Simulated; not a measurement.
**SiTe2 monolayer (2H) under biaxial strain in the plane of the sheet**

Wanted: the shifts of the zone-centre modes of SiTe2 monolayer (2H) with strain.

Program: an electronic-structure code. Level of theory: DFT PBE, scalar-relativistic, plane waves, PAW; PAW set soft_1. Results are calculated unless marked as measured.

This is a report of a sequence of runs, with most program output left out.

**1. The structure**

The cell holds 3 atoms: 1 Si and 2 Te. Its edges and angles: a = 3.680 Å, b = 3.680 Å, c = 31.000 Å, α = 90.0°, β = 90.0°, γ = 120.0°. Vacuum lies along c. The height across the vacuum is the one that the program set for its solve, not the one typed.

**2. Bringing the structure to rest**

The cell and atoms are relaxed, since residual forces and stress would shift the frequencies. The program lengthens the typed cell of 20.0 Å along the normal to 31.0 Å, as its cut-off of the electrostatics needs, and moves no atom.

Input file input.yaml:

```yaml
crystal:
  lattice:
    - [3.68, 0.0, 0.0]
    - [-1.84, 3.18697, 0.0]
    - [0.0, 0.0, 20.0]
  atoms:
    - { symbol: Si, position: [0.333333, 0.666667, 0.5] }
    - { symbol: Te, position: [0.666667, 0.333333, 0.59] }
    - { symbol: Te, position: [0.666667, 0.333333, 0.41] }
  periodic: [true, true, false]
kpoints:
  mp_grid: { grid: [15, 15, 1] }
hamiltonian:
  xc: pbe
  pseudopotentials: { kind: paw, paw: { folder: soft_1 } }
scf:
  occupations: { method: gaussian, width: 0.1 }
output:
  forces: true
  stress: true
  eigenvalues: true
  write_density: true
  write_potential: true
  elf: true
  volumetric_format: npy
relax:
  adjacent_minimum: "off"
  f_tol: 0.005
  max_steps: 80
  cell: { stress_2d_tol: 0.02 }
```

Launch:

```
$ dft run input.yaml --threads 4 --pin off --max-ram 16384MiB --backend cpu --events-out ev --progress --plain --runs-dir out
```

Elapsed: 37 s, on 4 threads of Arm Neoverse V2, shared host; peak memory 0.7 GiB.

The steps of the relaxation:

```tsv
step	energy less that of the first step (eV)	largest force component (eV/Å)	volume (Å³)
1	0.0000	0.3891	363.57
2	-0.0485	0.2732	347.46
3	-0.0645	0.0947	345.70
4	-0.0664	0.0038	345.16
5	-0.0664	0.0013	345.03
6	-0.0664	0.0006	344.74
7*	-0.0658	0.0005	344.74
```

Relaxation steps marked * repeat the geometry before them on a plane-wave basis chosen anew for their cell, so energy and pressure can jump there.

Forces are held to the 12 operations that the run works with; a distortion that breaks them can't arise in this run.

```tsv
cell as run	before	after	change
a (Å)	3.680	3.583	-2.6 %
b (Å)	3.680	3.583	-2.6 %
```

The atoms that moved most (Å, along periodic axes as changes of fractional coordinates times the final cell, across vacuum about the mean position):

```tsv
atom	dx	dy	dz	length
Te2	0.000	0.000	0.098	0.098
Te3	0.000	0.000	-0.098	0.098
```

Final coordinates:

```cif
data_structure
_symmetry_space_group_name_H-M 'P 1'
_symmetry_Int_Tables_number 1
_cell_length_a 3.5834
_cell_length_b 3.5834
_cell_length_c 31.0000
_cell_angle_alpha 90.000
_cell_angle_beta 90.000
_cell_angle_gamma 120.000
_cell_volume 344.74
loop_
_atom_site_label
_atom_site_type_symbol
_atom_site_fract_x
_atom_site_fract_y
_atom_site_fract_z
_atom_site_occupancy
Si1 Si 0.33333 0.66667 0.32258 1
Te2 Te 0.66667 0.33333 0.38380 1
Te3 Te 0.66667 0.33333 0.26136 1
```

This step gave:

- gap on the k-mesh: 0 eV
- area per atom: 3.707 Å²

Valence density in the ac plane at fractional y = 0.333, with atoms of Te within 0.2 Å of it. It is the smooth field of the valence electrons, not physical close to the nuclei.

Ten steps, logarithmic in the rise over the least value, from '0' (0 e/Å³) to '9' (11 e/Å³), each cell a mean:
```
00000000000000
00000000000000
00000000000000
00000000000000
00000000000000
00000000000000
00000000000000
00000000000000
00000000000000
00000000000000
00000000000000
00000000000000
00000000000000
00000011222111
21112347999853
22222234565432
22222222222222
22112347999854
11001123455432
00000000000000
00000000000000
00000000000000
00000000000000
00000000000000
```
Columns run along a (3.6 Å), rows up along c (31.0 Å). Atoms in or near the plane, at fractional coordinates: Te at (0.67, 0.38), Te at (0.67, 0.26).

Electrostatic potential energy in the ac plane at fractional y = 0.333, with atoms of Te within 0.2 Å of it. With pseudopotentials it is smooth inside the atoms' cores, unlike the true potential.

Ten even steps from '_' (-28 eV) to '@' (0 eV), each cell a mean:
```
@@@@@@@@@@@@@@@@@@@@@@@@@@@@
@@@@@@@@@@@@@@@@@@@@@@@@@@@@
@@@@@@@@@@@@@@@@@@@@@@@@@@@@
@@@@@@@@@@@@@@@@@@@@@@@@@@@@
@@@@@@@@@@@@@@@@@@@@@@@@@@@@
@@@@@@@@@@@@@@@@@@@@@@@@@@@@
@@@@@@@@@@@@@@@@@@@@@@@@@@@@
@@@@@@@@@@@@@@@@@@@@@@@@@@@@
@@@@@@@@@@@@@@@@@@@@@@@@@@@@
@@@@@@@@@@@@@@@@@@@@@@@@@@@@
@@@@@@@@@@@@@@@@@@@@@@@@@@@@
@@@@@@@@@@@@@@@@@@@@@@@@@@@@
@@@@@@@@@@@@@@@@@@@@@@@@@@@@
@@@@@@@@@@@@@@%%%%####%%%%@@
##%%@@@@%%++..__==**++::__--
%%%%%%%%%%##**==--==--==++##
##########%%%%####**####%%%%
##%%%%%%##++..__==**++..__--
@@@@@@@@@@%%##++======++**##
@@@@@@@@@@@@@@@@@@@@@@@@@@@@
@@@@@@@@@@@@@@@@@@@@@@@@@@@@
@@@@@@@@@@@@@@@@@@@@@@@@@@@@
@@@@@@@@@@@@@@@@@@@@@@@@@@@@
@@@@@@@@@@@@@@@@@@@@@@@@@@@@
```
Columns run along a (3.6 Å; values clipped at the 3rd and 97th percentile), rows up along c (31.0 Å). Atoms in or near the plane, at fractional coordinates: Te at (0.67, 0.38), Te at (0.67, 0.26).

ELF in the ac plane at fractional y = 0.333, with atoms of Te within 0.2 Å of it. It is the smooth field of the valence electrons, not physical close to the nuclei.

Ten even steps from '_' (0.00) to '@' (0.68), each cell a mean:
```
____________________________
____________________________
____________________________
____________________________
____________________________
____________________________
____________________________
____________________________
____________________________
____________________________
____________________________
____________________________
______________..........____
==..__..--**%%@@@@@@@@@@%%##
%%++--==##%%##==::::::==**%%
##******######**++====++**##
##%%##%%####**++========++**
##++--==##%%**==::....--++##
**--..::++%%@@@@@@%%%%@@@@@@
__________..::--======--::..
____________________________
____________________________
____________________________
____________________________
```
Columns run along a (3.6 Å), rows up along c (31.0 Å). Atoms in or near the plane, at fractional coordinates: Te at (0.67, 0.38), Te at (0.67, 0.26).

**3. Tight relaxation**

Phonons need small forces and stress, so the relaxation is finished with tight tolerances on 15×15×1 k points.

Input file input.yaml:

```yaml
crystal:
  lattice:
    - [3.5834432558, 0.0, 0.0]
    - [-1.7917216279, 3.1033528925, 0.0]
    - [0.0, 0.0, 31.0]
  atoms:
    - { symbol: Si, position: [0.3333333333, 0.6666666667, 0.3225806452] }
    - { symbol: Te, position: [0.6666666667, 0.3333333333, 0.3838028986] }
    - { symbol: Te, position: [0.6666666667, 0.3333333333, 0.2613583917] }
  periodic: [true, true, false]
kpoints:
  mp_grid: { grid: [15, 15, 1] }
hamiltonian:
  xc: pbe
  pseudopotentials: { kind: paw, paw: { folder: soft_1 } }
scf:
  occupations: { method: methfessel_paxton, width: 0.2 }
output:
  forces: true
  stress: true
  eigenvalues: true
relax:
  adjacent_minimum: "off"
  f_tol: 0.001
  max_steps: 60
  cell: { stress_2d_tol: 0.002 }
```

Run time: 28 s. Hardware: 4 threads; peak memory 0.68 GiB.

The steps of the relaxation:

```tsv
step	energy less that of the first step (eV)	largest force component (eV/Å)	volume (Å³)
1	0.0000	0.0212	344.74
2	-0.0002	0.0167	343.72
3	-0.0002	0.0021	343.79
4	-0.0002	0.0005	343.68
5	-0.0002	0.0000	343.70
6*	-0.0002	0.0000	343.70
```

Relaxation steps marked * repeat the geometry before them on a plane-wave basis chosen anew for their cell, so energy and pressure can jump there.

Forces are held to the 12 operations that the run works with; a distortion that breaks them can't arise in this run.

```tsv
cell as run	before	after	change
a (Å)	3.583	3.578	-0.2 %
b (Å)	3.583	3.578	-0.2 %
```

Final coordinates:

```
Si Te
1.0
     3.57804    0.00000    0.00000
    -1.78902    3.09867    0.00000
     0.00000    0.00000   31.00000
Si Te
1 2
Direct
  0.33333 0.66667 0.32258
  0.66667 0.33333 0.38399
  0.66667 0.33333 0.26118
```

Numbers from this step:

| Property | Result |
| --- | --- |
| area per atom | 3.696 Å² |

The largest force component left is 0.021 meV/Å, within the tolerances set.

**4. Zone-centre response at rest**

The force constants come from the linear response of the density to a displacement.

The modes at rest are the reference of the series.

input.yaml, the sections that differ from step 3:

```yaml
crystal:
  lattice:
    - [3.57804124, 0.0, 0.0]
    - [-1.78902062, 3.0986746096, 0.0]
    - [0.0, 0.0, 31.0]
  atoms:
    - { symbol: Si, position: [0.3333333333, 0.6666666667, 0.3225806452] }
    - { symbol: Te, position: [0.6666666667, 0.3333333333, 0.3839858092] }
    - { symbol: Te, position: [0.6666666667, 0.3333333333, 0.2611754812] }
  periodic: [true, true, false]
output:
  eigenvalues: true
phonons:
  method: dfpt
# kpoints, hamiltonian, scf: as in step 3
# relax: removed
```

Wall time 70 s (4 threads); peak memory 1.8 GiB.

This step gave:

- sum-rule residual before enforcement: 3.57e-5 eV/Å²
- point group: -6m2
- highest optical mode at the zone centre (no LO-TO term): 154.0 cm⁻¹
- lowest optical zone-centre mode: 51.91 cm⁻¹

Patterns of degenerate modes are one choice out of their space. Modes at Γ, with each element's share of the kinetic energy:

```tsv
mode	frequency (cm⁻¹)	symmetry	Si %	Te %
1	0.0	acoustic	10	90
2	0.0	acoustic	10	90
3	0.0	acoustic	10	90
4	51.9	E''	0	100
5	51.9	E''	0	100
6	110.3	A1'	0	100
7	147.2	E'	90	10
8	147.2	E'	90	10
9	154.0	A2''	90	10
```

Displacements in mode 4 (51.9 cm⁻¹), the largest set to 1:
```
Si1  0.00  0.00  0.00
Te2 -0.16  1.00  0.00
Te3  0.16 -1.00  0.00
```

Displacements in mode 9 (154.0 cm⁻¹), the largest set to 1:
```
Si1  0.00  0.00  1.00
Te2  0.00  0.00 -0.11
Te3  0.00  0.00 -0.11
```

Before it was imposed, the acoustic sum rule was missed by 3.6e-5 eV/Å². Small misses are needed for a sound result but don't prove that mesh and cutoff are converged. The lowest optical mode is real, 51.9 cm⁻¹.

**5. Relaxation of a member: biaxial strain of +5 % in the plane of the sheet**

The cell takes a biaxial strain of +5 % in the plane of the sheet. The cell is held, and the atoms relax in it.

input.yaml, the sections that differ from step 4:

```yaml
crystal:
  lattice:
    - [3.756943302, 0.0, 0.0]
    - [-1.878471651, 3.2536083401, 0.0]
    - [0.0, 0.0, 31.0]
  atoms:
    - { symbol: Si, position: [0.3333333333, 0.6666666667, 0.3225806452] }
    - { symbol: Te, position: [0.6666666667, 0.3333333333, 0.3821093314] }
    - { symbol: Te, position: [0.6666666667, 0.3333333333, 0.263051959] }
  periodic: [true, true, false]
output:
  forces: true
  stress: true
  eigenvalues: true
relax:
  adjacent_minimum: "off"
  f_tol: 0.001
  max_steps: 60
# kpoints, hamiltonian, scf: as in step 4
# phonons: removed
```

It took 22 s on 4 threads; peak memory 0.72 GiB.

Relaxation path:

```tsv
step	energy less that of the first step (eV)	largest force component (eV/Å)
1	0.0000	0.1022
2	-0.0013	0.0668
3	-0.0019	0.0071
4	-0.0020	0.0001
5	-0.0020	0.0001
```

The run keeps the 12 symmetry operations that it works with, so distortions that break them were not tested.

The atoms that moved most (Å):

```tsv
atom	dx	dy	dz	length
Te2	0.000	0.000	-0.018	0.018
Te3	0.000	0.000	0.018	0.018
```

The relaxed structure:

```xyz
3
Lattice="3.7569 0.0000 0.0000 -1.8785 3.2536 0.0000 0.0000 0.0000 31.0000" Properties=species:S:1:pos:R:3
Si    0.0000    2.1691   10.0000
Te    1.8785    1.0845   11.8271
Te    1.8785    1.0845    8.1729
```

Numbers from this step:

| Property | Result |
| --- | --- |
| area per atom | 4.075 Å² |

The largest force component left is 0.052 meV/Å.

**6. Zone-centre modes of the member: biaxial strain of +5 % in the plane of the sheet**

The zone-centre modes follow for biaxial strain of +5 % in the plane of the sheet.

input.yaml, the sections that differ from step 5:

```yaml
crystal:
  lattice:
    - [3.756943302, 0.0, 0.0]
    - [-1.878471651, 3.2536083401, 0.0]
    - [0.0, 0.0, 31.0]
  atoms:
    - { symbol: Si, position: [0.3333333333, 0.6666666667, 0.3225806452] }
    - { symbol: Te, position: [0.6666666667, 0.3333333333, 0.3815189933] }
    - { symbol: Te, position: [0.6666666667, 0.3333333333, 0.2636422971] }
  periodic: [true, true, false]
output:
  eigenvalues: true
phonons:
  method: dfpt
# kpoints, hamiltonian, scf: as in step 5
# relax: removed
```

Wall time 92 s (4 threads); peak memory 2 GiB.

This step gave:

| Item | Value |
| --- | --- |
| sum-rule residual before enforcement | 4.82e-5 eV/Å² |
| highest optical mode at the zone centre (no LO-TO term) | 159.4 cm⁻¹ |
| lowest optical zone-centre mode | -63.73 cm⁻¹ |

Patterns of degenerate modes are one choice out of their space. Modes at Γ, with each element's share of the kinetic energy (negative means imaginary):

```tsv
mode	frequency (cm⁻¹)	symmetry	Si %	Te %
1	-63.7	E''	0	100
2	-63.7	E''	0	100
3	0.0	acoustic	10	90
4	0.0	acoustic	10	90
5	0.0	acoustic	10	90
6	115.7	A1'	0	100
7	144.3	A2''	90	10
8	159.4	E'	90	10
9	159.4	E'	90	10
```

Displacements in mode 1 (-63.7 cm⁻¹), the largest set to 1:
```
Si1  0.00  0.00  0.00
Te2 -0.06 -1.00  0.00
Te3  0.06  1.00  0.00
```

Displacements in mode 9 (159.4 cm⁻¹), the largest set to 1:
```
Si1  0.00  1.00  0.00
Te2  0.00 -0.11  0.00
Te3  0.00 -0.11  0.00
```

The lowest optical mode is imaginary, 63.7i cm⁻¹, so the energy falls along it, and the highest lies at 159.4 cm⁻¹.

For the highest optical mode at the zone centre (no LO-TO term), step 4 gave 154 cm⁻¹; this run, with strain 5 %, gives 159 cm⁻¹ (+4 %).

**7. A member of the series: biaxial strain of -3 % in the plane of the sheet**

The cell takes a biaxial strain of -3 % in the plane of the sheet. The cell is held, and the atoms relax in it.

input.yaml, the sections that differ from step 6:

```yaml
crystal:
  lattice:
    - [3.4707000028, 0.0, 0.0]
    - [-1.7353500014, 3.0057143713, 0.0]
    - [0.0, 0.0, 31.0]
  atoms:
    - { symbol: Si, position: [0.3333333333, 0.6666666667, 0.3225806452] }
    - { symbol: Te, position: [0.6666666667, 0.3333333333, 0.3849085321] }
    - { symbol: Te, position: [0.6666666667, 0.3333333333, 0.2602527583] }
  periodic: [true, true, false]
output:
  forces: true
  stress: true
  eigenvalues: true
relax:
  adjacent_minimum: "off"
  f_tol: 0.001
  max_steps: 60
# kpoints, hamiltonian, scf: as in step 6
# phonons: removed
```

It took 17 s on 4 threads; peak memory 0.65 GiB.

Relaxation path:

```tsv
step	energy less that of the first step (eV)	largest force component (eV/Å)
1	0.0000	0.0580
2	0.0004	0.0826
3	-0.0004	0.0003
4	-0.0004	0.0003
```

Relaxation step 2 was tried and not accepted.

Forces are held to the 12 operations that the run works with; a distortion that breaks them can't arise in this run.

The relaxed structure:

```xyz
3
Lattice="3.4707 0.0000 0.0000 -1.7354 3.0057 0.0000 0.0000 0.0000 31.0000" Properties=species:S:1:pos:R:3
Si    0.0000    2.0038   10.0000
Te    1.7354    1.0019   11.9389
Te    1.7354    1.0019    8.0611
```

Numbers from this step:

- area per atom: 3.477 Å²

The largest force component left is 0.31 meV/Å.

**8. Modes of this member: biaxial strain of -3 % in the plane of the sheet**

The zone-centre modes follow for biaxial strain of -3 % in the plane of the sheet.

input.yaml, the sections that differ from step 7:

```yaml
crystal:
  lattice:
    - [3.4707000028, 0.0, 0.0]
    - [-1.7353500014, 3.0057143713, 0.0]
    - [0.0, 0.0, 31.0]
  atoms:
    - { symbol: Si, position: [0.3333333333, 0.6666666667, 0.3225806452] }
    - { symbol: Te, position: [0.6666666667, 0.3333333333, 0.3851254246] }
    - { symbol: Te, position: [0.6666666667, 0.3333333333, 0.2600358658] }
  periodic: [true, true, false]
output:
  eigenvalues: true
phonons:
  method: dfpt
# kpoints, hamiltonian, scf: as in step 7
# relax: removed
```

It took 74 s on 4 threads; peak memory 1.7 GiB.

This step gave:

* sum-rule residual before enforcement: 3.60e-5 eV/Å²
* highest optical mode at the zone centre (no LO-TO term): 193.4 cm⁻¹
* lowest optical zone-centre mode: 67.19 cm⁻¹

Patterns of degenerate modes are one choice out of their space. Modes at Γ, with each element's share of the kinetic energy:

```tsv
mode	frequency (cm⁻¹)	symmetry	Si %	Te %
1	0.0	acoustic	10	90
2	0.0	acoustic	10	90
3	0.0	acoustic	10	90
4	67.2	E''	0	100
5	67.2	E''	0	100
6	135.7	A1'	0	100
7	167.4	E'	90	10
8	167.4	E'	90	10
9	193.4	A2''	90	10
```

The lowest optical mode is real, 67.2 cm⁻¹, and the highest lies at 193.4 cm⁻¹.

Between step 4 and this run (strain -3 %) the value for the highest optical mode at the zone centre (no LO-TO term) moves from 154 cm⁻¹ to 193 cm⁻¹ (+26 %).

**9. All members side by side**

The members are set side by side, also those not shown above.

Energies are extrapolated to zero smearing, and E0 is that at rest; imaginary frequencies occur in the series; the cell is clamped and the atoms are relaxed; all runs use 15×15×1 k points and Methfessel-Paxton smearing of 0.2 eV. State of the crystal along the series:

```tsv
strain (%)	E - E0 (meV/atom)
-3	16.04
-2	6.521
-1	1.71
0	0
1	1.42
2	6.493
3	14.99
4	25.48
5	36.56
```

Optical modes are counted from below at rest and tracked from member to member by their patterns, and modes that stay within 0.3 cm⁻¹ of each other stand once; labels, where given, are those at rest; imaginary frequencies occur in the series; the cell is clamped and the atoms are relaxed; all runs use 15×15×1 k points and Methfessel-Paxton smearing of 0.2 eV. Optical modes along the series:

```tsv
strain (%)	optical mode 1 E'' (cm⁻¹)	optical mode 2 A1' (cm⁻¹)	optical mode 3 E' (cm⁻¹)	optical mode 4 A2'' (cm⁻¹)
-3	67.19	135.7	167.4	193.4
-2	63.51	125.8	157.5	182
-1	57.95	109.7	147.7	169.4
0	51.91	110.3	147.2	154
1	47.67	117.6	152.6	138.8
2	41.47	118.8	155.4	129.1
3	22.87	107.3	149.7	126.9
4	-44.61	96.16	147.6	132.3
5	-63.73	115.7	159.4	144.3
```

Value and slope at zero strain of a cubic (a lower polynomial where under five rows exist) through the rows within 2 % of rest. Slopes at rest:

```tsv
mode	frequency (cm⁻¹)	shift per percent of strain (cm⁻¹)
optical mode 2 A1'	110.5	5.84
optical mode 3 E'	147.6	3.42
optical mode 4 A2''	153.8	-16.03
```

**10. What came out**

| Property | Result |
| --- | --- |
| members | 9 |
| highest optical mode at the zone centre (no LO-TO term), at rest | 154.0 cm⁻¹ |
| optical mode 2 A1', shift per percent | 5.84 cm⁻¹ |
| optical mode 3 E', shift per percent | 3.42 cm⁻¹ |
| optical mode 4 A2'', shift per percent | -16.03 cm⁻¹ |

Within 2 % of rest optical mode 2 A1', optical mode 3 E' and optical mode 4 A2'' bend away from a straight line, so a single slope holds only near rest. A mode is imaginary at strain (%) 4 and 5, where this structure is not a minimum. These are harmonic frequencies at zero temperature: anharmonic shifts, linewidths and thermal expansion are left out. Spin-orbit coupling is left out, which can matter for the heavy elements here. With no gap, or one that is small against the smearing, the frequencies hang on the k mesh and the smearing, most of all near Kohn anomalies. A semilocal functional can close a gap that the real compound would have, so the metallic treatment may be an artefact of the level. The starting cell was built on a prototype and not taken from a measurement. Only the zone centre was solved, so an instability at another wavevector cannot show here.

[Logs are printed without paths, hosts, clocks, repeated set-up lines and the standing remarks that a program may print on its own settings, such as how far it seeks lower states.]

[Hosts, paths, dates, database ids (printed as entryN), source tags and the programs' standing remarks are cut or masked in the printed files.]
